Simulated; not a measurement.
# BiBr3 bilayer (AB) in a perpendicular field, part 3 of 4

What dipole does a perpendicular field induce in the BiBr3 bilayer (AB), and does the gap follow? A positive field points along +c.

Plane-wave DFT, PBE-D3(BJ), built-in PAW.

So far, gap on the k-mesh (eV): step 2 (relaxing the slab) 2.87; step 3 (atoms held, field 0, start network) 2.86; step 6 (atoms held, field 0.15 V/Å) 2.71; step 7 (single point, field 0.25 V/Å) 2.56; step 8 (atoms held, field -0.25 V/Å) 2.56.

**9. Response, atoms held**

This step: plane-wave DFT, PBE-D3(BJ), built-in PAW; response to a field along the normal, atoms held.

The dipoles give the slope, and the difference of two potentials shows where the field is screened.

Numbers from this step:

```yaml
equivalent_conductor_thickness_p_eps_0ae: 9.739 Å
distance_between_the_outer_atoms: 9.757 Å
```

Dipole of the cell against applied field:

```tsv
applied field (V/Å)	dipole of the cell (e·Å)
-0.250	-0.597
-0.030	-0.0716
0.000	2.5e-6
0.030	0.0716
0.150	0.358
0.250	0.597
```

Local field over the applied field, running mean. From the potentials at -0.03 and 0.03 V/Å; running mean over 2.5 Å. The local field over applied field by z:

z (Å), local field over applied field and a bar from the least value:
```
      4.5      0.999 ##############################
      5.0      0.998 ##############################
      5.5      0.993 ##############################
      6.0      0.978 #############################
      6.5      0.939 ############################
      7.0      0.849 #########################
      7.5      0.708 ####################
      8.0      0.540 ###############
      8.5      0.371 #########
      9.0      0.230 ####
      9.5      0.149 #
     10.0      0.117 
     10.5      0.106 
     11.0      0.108 
     11.5      0.124 #
     12.0      0.163 ##
     12.5      0.248 #####
     13.0      0.355 ########
     13.5      0.427 ###########
     14.0      0.442 ###########
     14.5      0.399 ##########
     15.0      0.304 #######
     15.5      0.201 ###
     16.0      0.139 #
     16.5      0.114 
     17.0      0.105 
     17.5      0.110 
     18.0      0.129 #
     18.5      0.180 ##
     19.0      0.293 ######
     19.5      0.452 ############
     20.0      0.623 #################
     20.5      0.782 #######################
     21.0      0.900 ###########################
     21.5      0.963 #############################
     22.0      0.988 ##############################
     22.5      0.996 ##############################
     23.0      0.999 ##############################
     23.5      1.000 ##############################
```

Electrons, planar mean, per unit field. Induced electron density against z:

```tsv
z (Å)	induced electron density (e/Å³ per V/Å)
4.5	2.1e-6
5.0	7.6e-6
5.5	2.7e-5
6.0	9.2e-5
6.5	2.9e-4
7.0	8.3e-4
7.5	0.00204
8.0	0.00339
8.5	0.00229
9.0	0.00101
9.5	3.0e-4
10.0	-6.0e-4
10.5	-3.5e-4
11.0	6.1e-4
11.5	3.5e-4
12.0	-5.5e-4
12.5	-0.00126
13.0	-0.00256
13.5	-0.00193
14.0	6.7e-4
14.5	0.00266
15.0	0.00187
15.5	8.5e-4
16.0	1.4e-4
16.5	-6.3e-4
17.0	-2.1e-4
17.5	6.5e-4
18.0	2.6e-4
18.5	-6.9e-4
19.0	-0.00147
19.5	-0.00319
20.0	-0.00286
20.5	-0.00135
21.0	-5.0e-4
21.5	-1.7e-4
22.0	-5.1e-5
22.5	-1.5e-5
23.0	-4.0e-6
23.5	-1.1e-6
```

The smaller of the gaps on the path and on the k-mesh, counted as 0 under 0.03 eV. Table of gap by applied field:

```tsv
applied field (V/Å)	gap (eV)
-0.250	2.56
-0.030	2.85
0.000	2.86
0.030	2.85
0.150	2.71
0.250	2.56
```

By hand: between -0.03 and 0.03 V/Å the dipole changes by 0.1433 e·Å, a slope of 2.388 e·Å²/V. A perfect conductor of thickness t has p = ε₀AEt, so t = 180.95 × 2.388 / 44.373 = 9.74 Å (e/ε₀ = 180.95 V·Å, A in Å²).

The induced dipole is that of a conductor 9.74 Å thick.

**10. Relaxing in the field, field 0.1 V/Å**

This step: plane-wave DFT, PBE-D3(BJ), built-in PAW.

Now the atoms may follow the field. A weak field makes forces of meV/Å to tens of meV/Å, so the force tolerance is set well below the usual one.

Contents of input.yaml:

```yaml
crystal:
  lattice:
    - [7.158022115, 0.0, 0.0]
    - [-3.5790110575, 6.1990289925, 0.0]
    - [0.0, 0.0, 27.7567914881]
  atoms:
    - { symbol: Br, position: [0.6553737591, -0.0010688409, 0.3242449692] }
    - { symbol: Br, position: [0.0010688409, 0.6564426, 0.3242449692] }
    - { symbol: Br, position: [0.3435574, 0.3446262409, 0.3242449692] }
    - { symbol: Bi, position: [0.3333333333, 0.6666666667, 0.3849580621] }
    - { symbol: Bi, position: [0.6666666667, 0.3333333333, 0.3846778285] }
    - { symbol: Br, position: [0.3391784115, 0.0011769859, 0.4444941918] }
    - { symbol: Br, position: [-0.0011769859, 0.3380014256, 0.4444941918] }
    - { symbol: Br, position: [0.6619985744, 0.6608215885, 0.4444941918] }
    - { symbol: Br, position: [0.3274882552, 0.3321563474, 0.5555058082] }
    - { symbol: Br, position: [0.6678436526, 0.9953319078, 0.5555058082] }
    - { symbol: Br, position: [0.0046680922, 0.6725117448, 0.5555058082] }
    - { symbol: Bi, position: [0.0, 0.0, 0.6153221715] }
    - { symbol: Bi, position: [0.3333333333, 0.6666666667, 0.6150419379] }
    - { symbol: Br, position: [0.0112929076, 0.3344021742, 0.6757550308] }
    - { symbol: Br, position: [0.6655978258, 0.6768907334, 0.6757550308] }
    - { symbol: Br, position: [0.3231092666, 0.9887070924, 0.6757550308] }
kpoints:
  mp_grid: { grid: [6, 6, 1] }
hamiltonian:
  xc: pbe
  dispersion: d3bj
scf:
  occupations: { method: fermi_dirac, width: 0.05 }
  convergence: { dr2_threshold: 1.0e-10 }
efield:
  axis: 3
  dipole_correction: true
  ramp_position: 0.9604
  ramp_width: 0.0793
  amplitude: 0.1
relax:
  f_tol: 0.001
  max_steps: 60
output:
  write_potential: true
  write_density: true
  volumetric_format: npy
```

Launch:

```bash
$ dft run input.yaml --threads 4 --pin off --max-ram 12288MiB --backend cpu --events-out ev --progress --plain --runs-dir out
```

Numbers of over 12 decimals in the logs are rounded to 6 here.

Log:

```text
[...]
Crystal: 16 atoms, lattice volume = 1231.646 Å³
Basis set: ecut = 420 eV, 24015 PW (Γ), exchange–correlation on 96×96×384 points (8 copies of the dense FFT grid, shifted against one another)
Bands: 88, of which v1, the nominal top of the filled ones, is band 72 counted from 1 (71 counted from 0)
Symmetry: 3 space group operations
k-points: 8 of 36 (time reversal used)
[...]
SCF iter   1: F=—  HF=-83003.082847 eV  |F-HF|=—  |Δ(HF+E_count)|=         —  Δρ=1.78e-2  dr2=1.16e1  ethr=3.10e-3  p=0.283 e·Å  D=4.15e-2 V/Å  ΔV_dip=-1.15 eV  dr2_dipole=2.94e-3  V_vac-E_F(+/−)=5.93/4.60 eV  ⟨swp⟩=14.0  Hψ=3788  notcnv=0  defer=1
[...]
SCF iter  13: F=-82999.889769 eV  HF=-82999.889769 eV  |F-HF|=1.02e-10  |Δ(HF+E_count)|=  1.02e-10  Δρ=3.64e-8  dr2=5.19e-11  ethr=1.00e-12  p=0.239 e·Å  D=3.51e-2 V/Å  ΔV_dip=-0.97 eV  dr2_dipole=2.27e-12  V_vac-E_F(+/−)=6.33/4.81 eV  ⟨swp⟩=7.0  Hψ=3878  notcnv=0
SCF 1 converged in 13 iterations: F = -82999.889769 eV  dr2 = 5.19e-11
[...]
relax step   1: F+E_penalty+E_count = -82999.88976858 eV  Δ(F+E_penalty+E_count) = +0.000e0 eV  max|allowed force component| = 6.560e-2 eV/Å  Δτ_max = 0.0000 Å  (13 SCF iters, accepted)
[...]
SCF iter  10: F=-82999.890368 eV  HF=-82999.890368 eV  |F-HF|=2.91e-11  |Δ(HF+E_count)|=  4.95e-10  Δρ=2.54e-8  dr2=1.32e-11  ethr=1.00e-12  p=0.258 e·Å  D=3.79e-2 V/Å  ΔV_dip=-1.05 eV  dr2_dipole=7.00e-14  V_vac-E_F(+/−)=6.29/4.85 eV  ⟨swp⟩=7.0  Hψ=3870  notcnv=0
SCF 2 converged in 10 iterations: F = -82999.890368 eV  dr2 = 1.32e-11
relax step   2: F+E_penalty+E_count = -82999.89036826 eV  Δ(F+E_penalty+E_count) = -5.997e-4 eV  max|allowed force component| = 2.502e-2 eV/Å  Δτ_max = 0.0065 Å  (10 SCF iters, accepted)
SCF iter   1: F=—  HF=-82999.889921 eV  |F-HF|=—  |Δ(HF+E_count)|=         —  Δρ=4.70e-5  dr2=2.51e-4  ethr=2.43e-6  p=0.258 e·Å  D=3.79e-2 V/Å  ΔV_dip=-1.05 eV  dr2_dipole=1.07e-4  V_vac-E_F(+/−)=6.29/4.85 eV  ⟨swp⟩=2.0  Hψ=1062  notcnv=0  defer=72
[...]
SCF iter   8: F=-82999.890462 eV  HF=-82999.890462 eV  |F-HF|=1.89e-10  |Δ(HF+E_count)|=   1.09e-9  Δρ=6.33e-8  dr2=9.09e-11  ethr=1.00e-12  p=0.253 e·Å  D=3.71e-2 V/Å  ΔV_dip=-1.03 eV  dr2_dipole=1.84e-15  V_vac-E_F(+/−)=6.30/4.84 eV  ⟨swp⟩=6.0  Hψ=4062  notcnv=0
SCF 3 converged in 8 iterations: F = -82999.890462 eV  dr2 = 9.09e-11
relax step   3: F+E_penalty+E_count = -82999.89046232 eV  Δ(F+E_penalty+E_count) = -9.406e-5 eV  max|allowed force component| = 1.530e-3 eV/Å  Δτ_max = 0.0021 Å  (8 SCF iters, accepted)
[...]
relax step   4: F+E_penalty+E_count = -82999.89046279 eV  Δ(F+E_penalty+E_count) = -4.763e-7 eV  max|allowed force component| = 1.459e-3 eV/Å  Δτ_max = 0.0007 Å  (7 SCF iters, accepted)
[...]
relax step   5: F+E_penalty+E_count = -82999.89046185 eV  Δ(F+E_penalty+E_count) = +9.426e-7 eV  max|allowed force component| = 2.131e-3 eV/Å  Δτ_max = 0.0008 Å  (7 SCF iters, rejected (line search))
SCF iter   1: F=—  HF=-82999.889869 eV  |F-HF|=—  |Δ(HF+E_count)|=         —  Δρ=1.60e-5  dr2=4.25e-6  ethr=2.41e-8  p=0.253 e·Å  D=3.71e-2 V/Å  ΔV_dip=-1.03 eV  dr2_dipole=1.49e-8  V_vac-E_F(+/−)=6.30/4.84 eV  ⟨swp⟩=3.2  Hψ=1569  notcnv=0  defer=72
[...]
SCF iter   8: F=-82999.890464 eV  HF=-82999.890464 eV  |F-HF|=8.73e-11  |Δ(HF+E_count)|=    0.00e0  Δρ=1.53e-8  dr2=4.31e-12  ethr=1.00e-12  p=0.253 e·Å  D=3.71e-2 V/Å  ΔV_dip=-1.03 eV  dr2_dipole=1.07e-13  V_vac-E_F(+/−)=6.30/4.84 eV  ⟨swp⟩=6.0  Hψ=3438  notcnv=0
SCF 6 converged in 8 iterations: F = -82999.890464 eV  dr2 = 4.31e-12
relax step   6: F+E_penalty+E_count = -82999.89046393 eV  Δ(F+E_penalty+E_count) = -1.139e-6 eV  max|allowed force component| = 8.730e-4 eV/Å  Δτ_max = 0.0004 Å  (8 SCF iters, accepted)
[...]
the band table was solved once a step of the walk had ended and its energy, with any forces and stress, was formed, with the checks that follow a solve (4269 applications of the Hamiltonian). They found nothing against the state; the energy, forces and stress were not computed again (output.eigenvalues in the input reference)
[...]
SCF converged after 8 iterations
Free energy (F): -82999.890464 eV
[...]
Internal energy: -82999.890464 eV  (E = F + TS)
E sigma→0 (E₀):  -82999.890464 eV
Fermi energy:    -1.134074 eV
Dipole field:    D = 0.037120 V/Å  (p = 0.252654 e·Å, saw-weighted, corrected)
Work function:   not extracted (applied field tilts the vacuum); planar V_es + V_field profile in the machine report
[...]
--- Forces (eV/Å), atoms counted from 1 ---
  atom   1  Br    -0.00002259    -0.00022913    -0.00001291
  atom   2  Br     0.00020972     0.00009500    -0.00001291
  atom   3  Br    -0.00018714     0.00013412    -0.00001291
  atom   4  Bi     0.00000000     0.00000000    -0.00056893
  atom   5  Bi    -0.00000000    -0.00000000     0.00075578
  atom   6  Br    -0.00009537     0.00021535     0.00002979
  atom   7  Br    -0.00013881    -0.00019027     0.00002979
  atom   8  Br     0.00023418    -0.00002508     0.00002979
  atom   9  Br     0.00012769    -0.00025766    -0.00012414
  atom  10  Br     0.00015930     0.00023942    -0.00012414
  atom  11  Br    -0.00028699     0.00001825    -0.00012414
  atom  12  Bi     0.00000000     0.00000000    -0.00087297
  atom  13  Bi    -0.00000000    -0.00000000     0.00079620
  atom  14  Br     0.00000020     0.00025775     0.00007079
  atom  15  Br    -0.00022332    -0.00012870     0.00007079
  atom  16  Br     0.00022312    -0.00012905     0.00007079
  max |Σ_I F_I| component: 6.57e-7 eV/Å
--- Band table (eV; the first three rows and the last of 8) ---
  k-point 0: bands = [... 68 lower, -3.0044, -2.8673, -2.7378, -2.6296, 0.1916, 0.3418, 0.9176, 0.9176, ... 12 higher]
  k-point 1: bands = [... 68 lower, -2.8868, -2.7581, -2.7013, -2.6151, 0.3698, 0.5099, 0.8825, 0.9407, ... 12 higher]
  k-point 2: bands = [... 68 lower, -2.8616, -2.7617, -2.7015, -2.6204, 0.5793, 0.7240, 0.8988, 0.9380, ... 12 higher]
  k-point 7: bands = [... 68 lower, -2.9490, -2.8775, -2.7825, -2.7510, 0.5933, 0.6163, 0.7248, 0.8204, ... 12 higher]
--- Relaxed structure (6 steps of the walk, 5 accepted, 0 SCFs on fresh bases) ---
  F+E_penalty+E_count = -82999.89046393 eV   max|allowed force component| = 8.730e-4 eV/Å
  atoms:
    - { symbol: Br, position: [0.655471, -0.00104802, 0.324162] }
    - { symbol: Br, position: [0.00104802, 0.656519, 0.324162] }
    - { symbol: Br, position: [0.343481, 0.344529, 0.324162] }
    - { symbol: Bi, position: [0.333333, 0.666667, 0.385034] }
    - { symbol: Bi, position: [0.666667, 0.333333, 0.384810] }
    - { symbol: Br, position: [0.339205, 0.00112697, 0.444415] }
    - { symbol: Br, position: [-0.00112697, 0.338078, 0.444415] }
    - { symbol: Br, position: [0.661922, 0.660795, 0.444415] }
    - { symbol: Br, position: [0.327422, 0.332134, 0.555479] }
    - { symbol: Br, position: [0.667866, 0.995289, 0.555479] }
    - { symbol: Br, position: [0.00471125, 0.672578, 0.555479] }
    - { symbol: Bi, position: [-4.474899737650286e-17, 2.5471628989673936e-17, 0.615475] }
    - { symbol: Bi, position: [0.333333, 0.666667, 0.615239] }
    - { symbol: Br, position: [0.011484, 0.334418, 0.675758] }
    - { symbol: Br, position: [0.665582, 0.677066, 0.675758] }
    - { symbol: Br, position: [0.322934, 0.988516, 0.675758] }
```

Wall time 2.3 min (4 threads of Arm Neoverse V1, shared host); peak memory 2.4 GiB; 8.5 min of CPU time.

Relaxation path:

```tsv
step	energy less that of the first step (eV)	largest force component (eV/Å)
1	0.0000	0.0656
2	-0.0006	0.0250
3	-0.0007	0.0015
4	-0.0007	0.0015
5	-0.0007	0.0021
6	-0.0007	0.0009
```

Relaxation step 5 was tried and not accepted.

Forces are held to the 3 operations that the run works with; a distortion that breaks them can't arise in this run.

Final coordinates:

```cif
data_structure
_symmetry_space_group_name_H-M 'P 1'
_symmetry_Int_Tables_number 1
_cell_length_a 7.1580
_cell_length_b 7.1580
_cell_length_c 27.7568
_cell_angle_alpha 90.000
_cell_angle_beta 90.000
_cell_angle_gamma 120.000
_cell_volume 1231.65
loop_
_atom_site_label
_atom_site_type_symbol
_atom_site_fract_x
_atom_site_fract_y
_atom_site_fract_z
_atom_site_occupancy
Br1 Br 0.65547 0.99895 0.32416 1
Br2 Br 0.00105 0.65652 0.32416 1
Br3 Br 0.34348 0.34453 0.32416 1
Bi4 Bi 0.33333 0.66667 0.38503 1
Bi5 Bi 0.66667 0.33333 0.38481 1
Br6 Br 0.33921 0.00113 0.44442 1
Br7 Br 0.99887 0.33808 0.44442 1
Br8 Br 0.66192 0.66079 0.44442 1
Br9 Br 0.32742 0.33213 0.55548 1
Br10 Br 0.66787 0.99529 0.55548 1
Br11 Br 0.00471 0.67258 0.55548 1
Bi12 Bi 0.00000 0.00000 0.61548 1
Bi13 Bi 0.33333 0.66667 0.61524 1
Br14 Br 0.01148 0.33442 0.67576 1
Br15 Br 0.66558 0.67707 0.67576 1
Br16 Br 0.32293 0.98852 0.67576 1
```

This step gave:

| Quantity | Value |
| --- | --- |
| gap on the k-mesh | 2.807 eV |
| dipole along the normal | 0.2527 e·Å |

The relaxation took 6 steps and lowered the energy by 7.0e-4 eV; the largest force on the free atoms ends at 8.7e-4 eV/Å.

The dipole is 0.253 e·Å, and the gap on the mesh 2.807 eV.

**11. Relaxing in the field, field -0.1 V/Å**

The opposite sign, again from the field-free geometry; the difference of the two cancels what relaxes without a field.

Changes to input.yaml since step 10:

```diff
@@ -35,3 +35,3 @@
   ramp_width: 0.0793
-  amplitude: 0.1
+  amplitude: -0.1
 relax:
```

Log:

```text
[...]
Crystal: 16 atoms, lattice volume = 1231.646 Å³
Basis set: ecut = 420 eV, 24015 PW (Γ), exchange–correlation on 96×96×384 points (8 copies of the dense FFT grid, shifted against one another)
Bands: 88, of which v1, the nominal top of the filled ones, is band 72 counted from 1 (71 counted from 0)
Symmetry: 3 space group operations
k-points: 8 of 36 (time reversal used)
[...]
- { symbol: Br, position: [0.667794, 0.995255, 0.555585] }
    - { symbol: Br, position: [0.00474481, 0.672538, 0.555585] }
    - { symbol: Bi, position: [-4.4835228749727567e-17, 2.546674412336647e-17, 0.615190] }
    - { symbol: Bi, position: [0.333333, 0.666667, 0.614966] }
    - { symbol: Br, position: [0.011195, 0.334381, 0.675838] }
    - { symbol: Br, position: [0.665619, 0.676814, 0.675838] }
    - { symbol: Br, position: [0.323186, 0.988805, 0.675838] }
[key lines of the parts left out:]
SCF converged after 8 iterations
Free energy (F): -82999.890464 eV
Fermi energy:    -1.133899 eV
Dipole field:    D = -0.037120 V/Å  (p = -0.252655 e·Å, saw-weighted, corrected)
```

It took 2.3 min on 4 threads; peak memory 2.4 GiB.

Relaxation path:

```tsv
step	energy less that of the first step (eV)	largest force component (eV/Å)
1	0.0000	0.0656
2	-0.0006	0.0250
3	-0.0007	0.0015
4	-0.0007	0.0015
5	-0.0007	0.0021
6	-0.0007	0.0009
```

Relaxation step 5 was tried and not accepted.

Forces are held to the 3 operations that the run works with; a distortion that breaks them can't arise in this run.

The relaxed structure:

```xyz
16
Lattice="7.1580 0.0000 0.0000 -3.5790 6.1990 0.0000 0.0000 0.0000 27.7568" Properties=species:S:1:pos:R:3
Br    4.6937   -0.0067    8.9999
Br   -2.3410    4.0682    8.9999
Br    1.2263    2.1375    8.9999
Bi    0.0000    4.1327   10.6797
Bi    3.5790    2.0663   10.6732
Br    2.4240    0.0074   12.3385
Br   -1.2185    2.0955   12.3385
Br    2.3734    4.0960   12.3385
Br    1.1550    2.0594   15.4212
Br    1.2181    6.1696   15.4212
Br   -2.3731    4.1691   15.4212
Bi    0.0000    0.0000   17.0757
Bi    0.0000    4.1327   17.0695
Br   -1.1166    2.0728   18.7591
Br    2.3422    4.1956   18.7591
Br   -1.2256    6.1296   18.7591
```

Numbers from this step:

```yaml
dipole_along_the_normal: -0.2527 e·Å
```

The relaxation took 6 steps and lowered the energy by 7.0e-4 eV; the largest force on the free atoms ends at 8.7e-4 eV/Å.

The dipole is -0.253 e·Å, and the gap on the mesh 2.807 eV.

**12. Response, atoms relaxed**

This step: plane-wave DFT, PBE-D3(BJ), built-in PAW; response to a field along the normal, atoms relaxed.

The same analysis on the two relaxed runs holds the ionic part too; their mesh is coarser, so small differences from the held value can come from that.

This step gave:

```yaml
equivalent_conductor_thickness_p_eps_0ae: 10.30 Å
distance_between_the_outer_atoms: 9.759 Å
```

Table of dipole of the cell by applied field:

```tsv
applied field (V/Å)	dipole of the cell (e·Å)
-0.1000	-0.253
0.1000	0.253
```

Local field over the applied field, running mean. From the potentials at -0.1 and 0.1 V/Å; running mean over 2.5 Å. Table of local field over applied field by z:

z (Å), local field over applied field and a bar from the least value:
```
        5      0.998 ##############################
        6      0.977 #############################
        7      0.801 #########################
        8      0.614 #####################
        9      0.388 ###############
       10     -0.158 ##
       11     -0.204 #
       12      0.183 ##########
       13      0.505 ##################
       14      0.366 ###############
       15      0.482 #################
       16      0.064 #######
       17     -0.240 
       18     -0.045 #####
       19      0.472 #################
       20      0.648 ######################
       21      0.880 ###########################
       22      0.987 ##############################
       23      0.999 ##############################
```

(Continued in part 4 of 4.)

[Logs are printed without paths, hosts, clocks, repeated set-up lines and the standing remarks that a program may print on its own settings, such as how far it seeks lower states.]

[Hosts, paths, dates, database ids (printed as entryN), source tags and the programs' standing remarks are cut or masked in the printed files.]

[Maps of the electrostatic potential energy from the program leave out the sawtooth potential of an applied field or a dipole correction, so their vacuum need not be flat; planar profiles and work functions include it.]
